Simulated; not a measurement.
# Band gap of CsH (rocksalt (001) film, 5 layers) from density functionals to GW

Aim: the gap of CsH (rocksalt (001) film, 5 layers) at several levels of theory on one structure, with the time that each takes.

Calculated with an electronic-structure code; density functionals, hybrids and G0W0, plane waves, PAW.

## (1) The structure

The cell holds 10 atoms: 5 Cs and 5 H. Its edges and angles: a = 4.509 Å, b = 4.509 Å, c = 47.400 Å, α = 90.0°, β = 90.0°, γ = 90.0°. It derives from CsH. Vacuum lies along c.

Structure file:

```cif
data_structure
_symmetry_space_group_name_H-M 'P 1'
_symmetry_Int_Tables_number 1
_cell_length_a 4.5085
_cell_length_b 4.5085
_cell_length_c 47.4000
_cell_angle_alpha 90.000
_cell_angle_beta 90.000
_cell_angle_gamma 90.000
_cell_volume 963.49
loop_
_atom_site_label
_atom_site_type_symbol
_atom_site_fract_x
_atom_site_fract_y
_atom_site_fract_z
_atom_site_occupancy
Cs1 Cs 0.00000 0.00000 0.37230 1
H2 H 0.50000 0.50000 0.37351 1
Cs3 Cs 0.50000 0.50000 0.43625 1
H4 H 0.00000 0.00000 0.43545 1
Cs5 Cs 0.00000 0.00000 0.50000 1
H6 H 0.50000 0.50000 0.50000 1
Cs7 Cs 0.50000 0.50000 0.56375 1
H8 H 0.00000 0.00000 0.56455 1
Cs9 Cs 0.00000 0.00000 0.62770 1
H10 H 0.50000 0.50000 0.62649 1
```

The structure was relaxed with LDA (ions only). The runs that relaxed it are not among those shown. Spin-orbit coupling is left out unless a step names it. The default PAW set here is soft_2. Its files were made with PBE. The Coulomb interaction is cut off across the vacuum.

## (2) LDA on the 4×4×1 mesh

Levels along a band path and on the mesh show where this functional puts the band edges.

This step: DFT, LDA, plane waves, PAW.

Input file input.yaml:

```yaml
crystal:
  lattice:
    - [4.5085128368, 0.0, 0.0]
    - [0.0, 4.5085128368, 0.0]
    - [0.0, 0.0, 47.4]
  atoms:
    - { symbol: Cs, position: [0.0, 0.0, 0.3722986079] }
    - { symbol: H, position: [0.5, 0.5, 0.3735148479] }
    - { symbol: Cs, position: [0.5, 0.5, 0.4362516392] }
    - { symbol: H, position: [0.0, 0.0, 0.4354455591] }
    - { symbol: Cs, position: [0.0, 0.0, 0.5] }
    - { symbol: H, position: [0.5, 0.5, 0.5] }
    - { symbol: Cs, position: [0.5, 0.5, 0.5637483608] }
    - { symbol: H, position: [0.0, 0.0, 0.5645544409] }
    - { symbol: Cs, position: [0.0, 0.0, 0.6277013921] }
    - { symbol: H, position: [0.5, 0.5, 0.6264851521] }
  periodic: [true, true, false]
kpoints:
  mp_grid: { grid: [4, 4, 1] }
  band_path:
    path: [[0, 0, 0], [0.5, 0, 0], [0.5, 0.5, 0], [0, 0.5, 0], [0, 0, 0]]
    npoints: 10
hamiltonian:
  xc: lda
scf:
  occupations: { method: fermi_dirac, width: 0.02 }
  n_extra_bands: 7
output:
  eigenvalues: true
  forces: true
  stress: true
  write_density: true
  write_potential: true
  elf: true
  volumetric_format: npy
```

Command:

```console
> dft run input.yaml --threads 4 --pin off --max-ram 17510MiB --backend cpu --events-out ev --progress --plain --runs-dir out
```

Numbers of over 12 decimals in the logs are rounded to 6 here.

The log of the run:

```text
scf.n_extra_bands = 7 over 25 filled bands (N_el = 50.0): the run solves 32 bands
Engine: dft, aarch64-unknown-linux-gnu
Pseudopotentials: kind: paw
Pseudopotential: Cs, paw, valence charge 9, recommended cutoff 420 eV (normal), Cs.paw
Pseudopotential: H, paw, valence charge 1, recommended cutoff 420 eV (normal), H.paw
Functional definition: SPW92
  exchange = slater_x
  correlation = pw_c
Crystal: 10 atoms, lattice volume = 963.485 Å³
Basis set: ecut = 420 eV, 18927 PW (Γ)
Bands: 32, of which v1, the nominal top of the filled ones, is band 25 counted from 1 (24 counted from 0)
Symmetry: 16 space group operations
Space group: P4/mmm (ITA 123), of the structure as read, at distance tolerance 9.9e-5 Å
k-points: 6 of 16
Non-local potential: Cs, projectors of the file, l = 0: 3, l = 1: 2, l = 2: 2, l = 3: 2
Non-local potential: H, projectors of the file, l = 0: 2, l = 1: 1
PAW form: soft (Blöchl's): semilocal exchange-correlation on the pseudo side does not see the compensation charge
PAW frozen core: Cs, regenerated for the run's functional, and the local potential with it (the file was generated under x = pbe(κ = 0.804, μ = 0.219515), c = pbe(β = 0.066725))
PAW one-centre angular grid: Cs, 194 points (default); XC on 64 Gauss nodes
PAW one-centre angular grid: H, 110 points (default); XC on 64 Gauss nodes
Initial density: superposition of atomic densities (neutral atoms: chi_scale 0, normalization atom), corrected by the library's trained network
Initial wavefunctions: pseudopotential atomic-orbital guess
Functional: x = slater, c = lda
SCF iter   1: F=—  HF=-27604.188403 eV  |F-HF|=—  |Δ(HF+E_count)|=         —  Δρ=4.39e-3  dr2=2.08e-1  ethr=1.77e-3  ⟨swp⟩=23.7  Hψ=1884  notcnv=0
preconditioner: auto → Resta (q_TF=auto, 1.666 Å⁻¹)  ε∞=1.6  [insulator: Δε(μ)=1.645 eV  Ē_g=9.663 eV  σ=0.020 eV  W_gap=1.00  n_scr=76 (ndim 8)  ℏωp=7.6 eV  f_vac=0.656  D(μ)=0.00/eV (n_scr^D=0)  ε∞_Penn≈1.6  vacuum switching on, ρ_ref=6.8e-3 e/Å³]
SCF iter   2: F=—  HF=-27604.120970 eV  |F-HF|=—  |Δ(HF+E_count)|=   6.74e-2  Δρ=1.16e-3  dr2=1.20e-2  ethr=4.16e-4  ⟨swp⟩=3.0  Hψ=311  notcnv=0  defer=9
SCF iter   3: F=—  HF=-27604.119314 eV  |F-HF|=—  |Δ(HF+E_count)|=   1.66e-3  Δρ=2.52e-4  dr2=7.17e-4  ethr=2.40e-5  ⟨swp⟩=4.0  Hψ=411  notcnv=0  defer=12
SCF iter   4: F=—  HF=-27604.119442 eV  |F-HF|=—  |Δ(HF+E_count)|=   1.28e-4  Δρ=8.01e-5  dr2=5.98e-5  ethr=1.43e-6  ⟨swp⟩=3.2  Hψ=444  notcnv=0  defer=12
SCF iter   5: F=—  HF=-27604.119535 eV  |F-HF|=—  |Δ(HF+E_count)|=   9.27e-5  Δρ=2.07e-5  dr2=4.42e-6  ethr=1.20e-7  ⟨swp⟩=2.8  Hψ=347  notcnv=0  defer=12
SCF iter   6: F=—  HF=-27604.119535 eV  |F-HF|=—  |Δ(HF+E_count)|=   1.21e-7  Δρ=1.07e-5  dr2=2.70e-6  ethr=8.84e-9  ⟨swp⟩=3.2  Hψ=370  notcnv=0  defer=12
SCF iter   7: F=—  HF=-27604.119534 eV  |F-HF|=—  |Δ(HF+E_count)|=   8.94e-7  Δρ=3.45e-6  dr2=2.33e-7  ethr=5.41e-9  ⟨swp⟩=2.2  Hψ=290  notcnv=0  defer=12
SCF iter   8: F=-27604.119534 eV  HF=-27604.119534 eV  |F-HF|=3.79e-9  |Δ(HF+E_count)|=   9.47e-8  Δρ=4.64e-7  dr2=5.11e-9  ethr=2.00e-10  ⟨swp⟩=38.2  Hψ=2040  notcnv=0
SCF 1 converged in 8 iterations: F = -27604.119534 eV  dr2 = 5.11e-9
[...]
NSCF: frozen V_eff on 41 k-points
WARN: The output density's exchange-correlation potential varies sharply where the density is thin. Do not read a vacuum level from v_tot or v_xc, or from such a field of the output density. On a cell that repeats whose density bears no net charge and no dipole along the vacuum's axis use v_es (v_loc + v_h of the components); under efield.dipole_correction with no amplitude use v_es + v_field, which holds any externa [...]
SCF converged after 8 iterations
Free energy (F): -27604.119534 eV
Harris-Foulkes:  -27604.119534 eV  (|F-HF|=3.79e-9)
Internal energy: -27604.119534 eV  (E = F + TS)
E sigma→0 (E₀):  -27604.119534 eV
Fermi energy:    -2.337689 eV
--- Per-component energies (eV) ---
  E_band       = -640.533817
  E_kinetic    = 774.451695
  E_local      = -77850.016284  (includes V_loc(G=0)·N_el)
  E_nonlocal   = 168.903572
  E_hartree    = 38536.544911
  E_xc         = -906.624333
  E_vxc        = -688.644243  (∫ρ·V_xc dr)
  E_paw        = -24516.402825  (= ΣΔE_a)
  E_vpaw       = -118.322032  (= ΣTr[D̂ρ^β])
  E_aug_tail   = -0.005068  (compensation charges beyond the density's cutoff)
  E_ewald      = 36187.676018
  E_core_change = 1.352781  (= ΣΔE_core)
  E_smearing   = -0.000000  (= −TS)
  E_closure    = 0.000000  (closes the sum)
  Σ components = -27604.119534   (vs F -27604.119534, Δ=0.00e0)
--- Forces (eV/Å), atoms counted from 1 ---
  atom   1  Cs     0.00000000     0.00000000    -0.00168976
  atom   2  H      0.00000000     0.00000000    -0.00220837
  atom   3  Cs     0.00000000     0.00000000    -0.00071450
  atom   4  H      0.00000000     0.00000000    -0.00139837
  atom   5  Cs    -0.00000000     0.00000000     0.00000000
  atom   6  H      0.00000000     0.00000000     0.00000000
  atom   7  Cs     0.00000000     0.00000000     0.00071450
  atom   8  H      0.00000000     0.00000000     0.00139837
  atom   9  Cs     0.00000000     0.00000000     0.00168976
  atom  10  H      0.00000000     0.00000000     0.00220837
  max |Σ_I F_I| component: 4.34e-19 eV/Å
--- 2D stress c σ (N/m, compression-positive) ---
       -2.222931       0.000000       0.000000
        0.000000      -2.222931       0.000000
        0.000000       0.000000       0.000000
  P = ½ c Tr σ = -2.2229 N/m
--- Band table (eV; the first three rows and the last of 6) ---
  k-point 0: bands = [... 21 lower, -4.7754, -4.6592, -4.4149, -4.3951, -0.7325 (-0.7338°), -0.7321 (-0.7334°), -0.6257 (-0.6257°), -0.2606 (-0.2605°), ... 3 higher]
  k-point 1: bands = [... 21 lower, -4.2560, -4.2539, -3.9755, -3.9156, -0.6931 (-0.6932°), -0.6283 (-0.6285°), -0.4671 (-0.4671°), -0.1975 (-0.1983°), ... 3 higher]
  k-point 2: bands = [... 21 lower, -3.8718, -3.6039, -3.4789, -3.3141, -1.3571, -1.3277, -0.8769, -0.8331, ... 3 higher]
  k-point 5: bands = [... 21 lower, -4.6162, -4.3290, -4.2161, -4.0591, -0.4287, -0.4287, -0.0096, -0.0096, ... 3 higher]
  ° read free of the cell's end (the report's vacuum.weakly_bound_levels)
```

Wall time 17 s (4 threads of Arm Neoverse V2, shared host); peak memory 1.4 GiB; 62 s of CPU time.

In the SCF lines HF is the Harris–Foulkes energy and dr2 the Hartree energy of the density residual, in eV; the loop may stop once dr2 is under the threshold and the program's other checks hold. Hψ counts applications of the Hamiltonian.

Numbers from this step:

| Quantity | Value |
| --- | --- |
| filled bands | 25 |
| gap | 1.957 eV |
| valence top at | X |
| conduction bottom at | X |
| least direct gap | 1.957 eV |
| cell height | 47.40 Å |
| thickness between outer atoms | 12.11 Å |
| ionisation potential (top face) | 3.314 eV |
| electron affinity (top face) | 1.357 eV |

Over mesh and path the gap is 1.957 eV, direct, at k = (0.500, 0.000, 0.000). The program's warnings for this run: xc potential rough in thin density.

## (3) LDA+SOC on the 4×4×1 mesh

This run has two-component orbitals with spin-orbit coupling.

This step: DFT, LDA with spin-orbit coupling, plane waves, PAW.

Changes to input.yaml since step 2:

```diff
@@ -20,4 +20,4 @@
   band_path:
-    path: [[0, 0, 0], [0.5, 0, 0], [0.5, 0.5, 0], [0, 0.5, 0], [0, 0, 0]]
-    npoints: 10
+    path: [[0.0, 0.0, 0.0], [0.5, 0.0, 0.0], [0.5, 0.5, 0.0], [0.0, 0.5, 0.0]]
+    npoints: 1
 hamiltonian:
@@ -25,4 +25,7 @@
 scf:
-  occupations: { method: fermi_dirac, width: 0.02 }
-  n_extra_bands: 7
+  occupations: { method: fixed }
+  n_extra_bands: 14
+magnetization:
+  noncollinear: true
+  spin_orbit: true
 output:
```

The log of the run:

```text
[...]
non-collinear run that drives no moment, with spin-orbit: no starting moment large enough to seed its density (crystal.atoms[].spin), no starting occupations that ask for one, no magnetisation constraint and no magnetic field, so the semilocal B_xc is pinned to zero
Crystal: 10 atoms, lattice volume = 963.485 Å³
Basis set: ecut = 420 eV, 18927 PW (Γ)
Bands: 64, of which v1, the nominal top of the filled ones, is band 50 counted from 1 (49 counted from 0)
Symmetry: 16 space group operations + 16 with time reversal
[...]
k-points: 6 of 16
Projection manifold: j_resolved (fully-relativistic pseudo-atomic orbitals)
[...]
atom   9  Cs     0.00000000     0.00000000     0.00103594
  atom  10  H      0.00000000     0.00000000     0.00153522
  max |Σ_I F_I| component: 3.45e-31 eV/Å
--- 2D stress c σ (N/m, compression-positive) ---
       -2.234770       0.000000       0.000000
        0.000000      -2.234770       0.000000
        0.000000       0.000000       0.000000
  P = ½ c Tr σ = -2.2348 N/m
--- Band table (eV; the first three rows and the last of 6) ---
  k-point 0: bands = [... 46 lower, -4.4161, -4.4161, -4.3951, -4.3951, -0.7353 (-0.7366°), -0.7353 (-0.7366°), -0.7348 (-0.7361°), -0.7348 (-0.7361°), ... 10 higher]
  k-point 1: bands = [... 46 lower, -3.9768, -3.9768, -3.9156, -3.9156, -0.6963 (-0.6964°), -0.6963 (-0.6964°), -0.6290 (-0.6292°), -0.6290 (-0.6292°), ... 10 higher]
  k-point 2: bands = [... 46 lower, -3.4803, -3.4803, -3.3148, -3.3148, -1.3573, -1.3573, -1.3279, -1.3279, ... 10 higher]
  k-point 5: bands = [... 46 lower, -4.2188, -4.2188, -4.0620, -4.0620, -0.4342, -0.4342, -0.4267, -0.4267, ... 10 higher]
  ° read free of the cell's end (the report's vacuum.weakly_bound_levels)
[key lines of the parts left out:]
SCF converged after 8 iterations
Magnetization: |M| = 0.0000 μB,  M = (+0.0000, +0.0000, +0.0000) μB
Free energy (F): -27624.633059 eV
Fermi energy:    -3.314836 eV
```

It took 66 s on 4 threads; peak memory 3.6 GiB.

This step gave:

```yaml
gap: 1.958 eV
valence_top_at: X
conduction_bottom_at: X
least_direct_gap: 1.958 eV
cell_height: 47.40 Å
thickness_between_outer_atoms: 12.11 Å
ionisation_potential_top_face: 3.315 eV
electron_affinity_top_face: 1.357 eV
```

Over mesh and listed points the gap is 1.958 eV, direct, at k = (0.500, 0.000, 0.000). LDA+SOC against LDA: 1.958 − 1.957 = +0.001 eV, with the same mesh, set of files (read in its fully relativistic form for the spin-orbit run) and cutoff, and both edges at the same k points. The spin-orbit run sees mesh and listed points alone, so its gap is an upper bound: the coupling can move an edge off these points, and the change over the zone, its sign included where it is small, is not known. The program's warnings for this run: xc potential rough in thin density.

## (4) HSE06 on the 4×4×1 mesh

HSE06 mixes in a quarter of exact exchange at short range.

This step: DFT, HSE06, plane waves, PAW.

Changes to input.yaml since step 3:

```diff
@@ -23,13 +23,8 @@
 hamiltonian:
-  xc: lda
+  xc: hse06
 scf:
   occupations: { method: fixed }
-  n_extra_bands: 14
-magnetization:
-  noncollinear: true
-  spin_orbit: true
+  n_extra_bands: 7
 output:
   eigenvalues: true
-  forces: true
-  stress: true
   write_density: true
```

The log of the run:

```text
[...]
davidson cushion auto → on  (no smearing: the cushion is to keep the highest requested band from converging to the state above it; pin scf.eigensolver.cushion to override)
[...]
k-point 0: bands = [... 21 lower, -5.1048, -5.0881, -4.8134, -4.7540, -0.4995, -0.4987, 0.2917, 0.6243, ... 3 higher]
  k-point 1: bands = [... 21 lower, -4.6759, -4.5919, -4.3686, -4.2744, -0.2028, -0.1934, 0.4193, 0.4926, ... 3 higher]
  k-point 2: bands = [... 21 lower, -4.2835, -4.0125, -3.8737, -3.7221, -0.4698, -0.4507, -0.0268, 0.0065, ... 3 higher]
  k-point 5: bands = [... 21 lower, -5.0463, -4.7523, -4.6288, -4.4754, 0.4871, 0.4871, 0.8850, 0.8850, ... 3 higher]
  the weakly bound empty levels are not read free of the cell's end (exact_exchange)
[key lines of the parts left out:]
Free energy (F): -28459.531372 eV
Fermi energy:    -3.722143 eV
```

Run time: 5.6 min. Hardware: 4 threads; peak memory 3.8 GiB.

Numbers from this step:

- gap: 3.223 eV
- valence top at: X
- conduction bottom at: Γ
- least direct gap: 3.252 eV
- ionisation potential (top face): 3.722 eV
- electron affinity (top face): 0.4994 eV
- exact-exchange fraction: 0.25

Over mesh and listed points the gap is 3.223 eV, from k = (0.500, 0.000, 0.000) to k = Γ. The least direct gap found is 3.252 eV, at k = (0.500, 0.000, 0.000). HSE06 against LDA: 3.223 − 1.957 = +1.266 eV. Mesh, set of files and cutoff are the same, but the conduction bottom lies at another k point, so this need not be the shift of one pair of states. The program's warnings for this run: xc potential rough in thin density.

## (5) G0W0@LDA, 4×4×1 mesh, 660 empty bands, screening to 45 eV

G0W0 replaces the xc potential by a self-energy built once from the orbitals of the start. Levels are corrected in the window of bands that the input names, at points of the mesh.

This step: G0W0 on LDA, plane waves, PAW.

Changes to input.yaml since step 4:

```diff
@@ -19,15 +19,12 @@
   mp_grid: { grid: [4, 4, 1] }
-  band_path:
-    path: [[0.0, 0.0, 0.0], [0.5, 0.0, 0.0], [0.5, 0.5, 0.0], [0.0, 0.5, 0.0]]
-    npoints: 1
 hamiltonian:
-  xc: hse06
+  xc: lda
 scf:
   occupations: { method: fixed }
-  n_extra_bands: 7
-output:
-  eigenvalues: true
-  write_density: true
-  write_potential: true
-  elf: true
-  volumetric_format: npy
+  convergence: { dr2_threshold: 1.0e-10 }
+gw:
+  n_empty_bands: 660
+  ecut_chi: 45.0
+  qp_bands: [v3, c3]
+  qp_kpoints: band_edges
+  screening: { model: contour_deformation }
```

The log of the run:

```text
[...]
Crystal: 10 atoms, lattice volume = 963.485 Å³
Basis set: ecut = 420 eV, 18927 PW (Γ)
Bands: 35, of which v1, the nominal top of the filled ones, is band 25 counted from 1 (24 counted from 0)
[... 1 set-up line as in the run before ...]
[...]
k-points: 6 of 16
[...]
1    24     -3.9756   -13.2726     2.1404    -9.9883  0.7351    -5.1820    -5.1195  root
[...]
5    25     -4.0591   -13.2084     2.2476    -9.8067  0.7274    -5.2829    -5.2132  root
     5    26     -0.4288    -3.5821    -3.3009    -8.0702  0.8066     0.8082     0.7584  root
     5    27     -0.4288    -3.5821    -3.3009    -8.0702  0.8066     0.8082     0.7584  root
     5    28     -0.0096    -3.7688    -3.2425    -8.2296  0.8027     1.2710     1.2086  root
[key lines of the parts left out:]
SCF converged after 10 iterations
Free energy (F): -27604.119534 eV
Fermi energy:    -3.314176 eV
```

Wall time 7.2 min (4 threads); peak memory 8.9 GiB; 27 min of CPU time.

This step gave:

| Quantity | Value |
| --- | --- |
| bands summed | 685 |
| plane waves in the screening matrix | 703 |
| G0W0 gap over the corrected points | 4.173 eV |
| k of the valence top | 0, -0.5, 0 |
| k of the conduction bottom | 0, -0.5, 0 |
| starting gap on the mesh | 1.957 eV |
| Z at the valence top | 0.7467 |
| Z at the conduction bottom | 0.8177 |
| least direct G0W0 gap over the corrected points | 4.173 eV |

Over all 6 irreducible mesh points the G0W0 gap is 4.173 eV, direct, at k = (0.000, -0.500, 0.000). The LDA gap of this run on the mesh is 1.957 eV. The two states that bound the G0W0 gap lie that far apart at the start, so the correction of the gap is 4.173 − 1.957 = +2.216 eV.

## (6) The ladder

Each gap is the least one over the points named; times are wall times on shared hosts, not benchmarks. A G0W0 time includes the run's own self-consistent start. Runs with listed points see these and the mesh alone, so an edge that moves elsewhere is missed. Rows marked * are further runs, not shown as steps, whose inputs differ from the G0W0 step on the same start in the columns given; solver thresholds can differ too. Symmetry makes (0.500, 0.000, 0.000) and (0.000, -0.500, 0.000) one point.

```csv
level,mesh,"files, cutoff","bands summed, screening",points,gap (eV),valence top,conduction bottom,least direct gap (eV),time
LDA,4×4×1,"soft_2 PAW, 420 eV",-,mesh and path,1.957,"(0.500, 0.000, 0.000)","(0.500, 0.000, 0.000)",1.957,17 s
LDA+SOC,4×4×1,"soft_2 PAW, 420 eV",-,mesh and listed points,1.958,"(0.500, 0.000, 0.000)","(0.500, 0.000, 0.000)",1.958,66 s
HSE06,4×4×1,"soft_2 PAW, 420 eV",-,mesh and listed points,3.223,"(0.500, 0.000, 0.000)",Γ,3.252,5.6 min
G0W0@LDA*,4×4×1,"soft_2 PAW, 420 eV","298, 25 eV",all 6 irreducible mesh points,4.107,"(0.000, -0.500, 0.000)","(0.000, -0.500, 0.000)",4.107,1.9 min
G0W0@LDA,4×4×1,"soft_2 PAW, 420 eV","685, 45 eV",all 6 irreducible mesh points,4.173,"(0.000, -0.500, 0.000)","(0.000, -0.500, 0.000)",4.173,7.2 min
```

## (7) What came out

| Quantity | Value |
| --- | --- |
| LDA, over mesh and path | 1.957 eV |
| LDA+SOC, over mesh and listed points | 1.958 eV |
| HSE06, over mesh and listed points | 3.223 eV |
| G0W0@LDA (685 bands, 4×4×1), over all 6 irreducible mesh points | 4.173 eV |
| known limits | finite bands, screening cutoff and k mesh; no spin-orbit coupling in G0W0; screening cutoff under 40 eV in some runs |

In words: The rows run from 1.957 eV (LDA) to 4.173 eV (G0W0@LDA (685 bands, 4×4×1)). They differ in bands and screening cutoff of G0W0 and the points over which the gap was sought as well as in level, so only pairs that share these are like for like. LDA+SOC against LDA: 1.958 − 1.957 = +0.001 eV, with the same mesh, set of files (read in its fully relativistic form for the spin-orbit run) and cutoff, and both edges at the same k points. The spin-orbit run sees mesh and listed points alone, so its gap is an upper bound: the coupling can move an edge off these points, and the change over the zone, its sign included where it is small, is not known. G0W0@LDA (685 bands, 4×4×1) moves the gap of its own start on the mesh by 4.173 − 1.957 = +2.216 eV, between the same two levels. Both edges that LDA shows over mesh and path lie at k points where levels were corrected. Levels at other points were not corrected, so a lower G0W0 gap elsewhere in the zone is not ruled out. What spin-orbit coupling does to the G0W0 levels was not computed, so no sum with the G0W0 gap is formed. For G0W0@LDA: from 298 bands and 25 eV to 685 bands and 45 eV the gap moves by 4.173 − 4.107 = +0.066 eV; bands and screening cutoff rise together, so their parts are not told apart. Two runs can't test a law of convergence, so the limit is not known. The G0W0 runs are scalar-relativistic. No pair of G0W0 runs that differ in the mesh alone is shown (4×4×1 is a supercell whose nearest images lie 18 Å apart), so the error from the mesh is not known here. G0W0 is shown with one set of atomic data (soft_2 PAW), so the error from the files is not known here. A screening cutoff under 40 eV is crude: G0W0@LDA with 298 bands at 25 eV.

[Paths, hosts, dates, memory and timing lines, banners, echoed tables and standing remarks are left out of the program output.]

[Logs are printed without paths, hosts, clocks, repeated set-up lines and the standing remarks that a program may print on its own settings, such as how far it seeks lower states.]

[Runs of the session that timed out or met a known fault of the program may be left out.]

[Cells called generated may have been cut or substituted from an entry of the Crystallography Open Database or the Materials Project.]

[Hosts, paths, dates, database ids (printed as entryN), source tags and the programs' standing remarks are cut or masked in the printed files.]
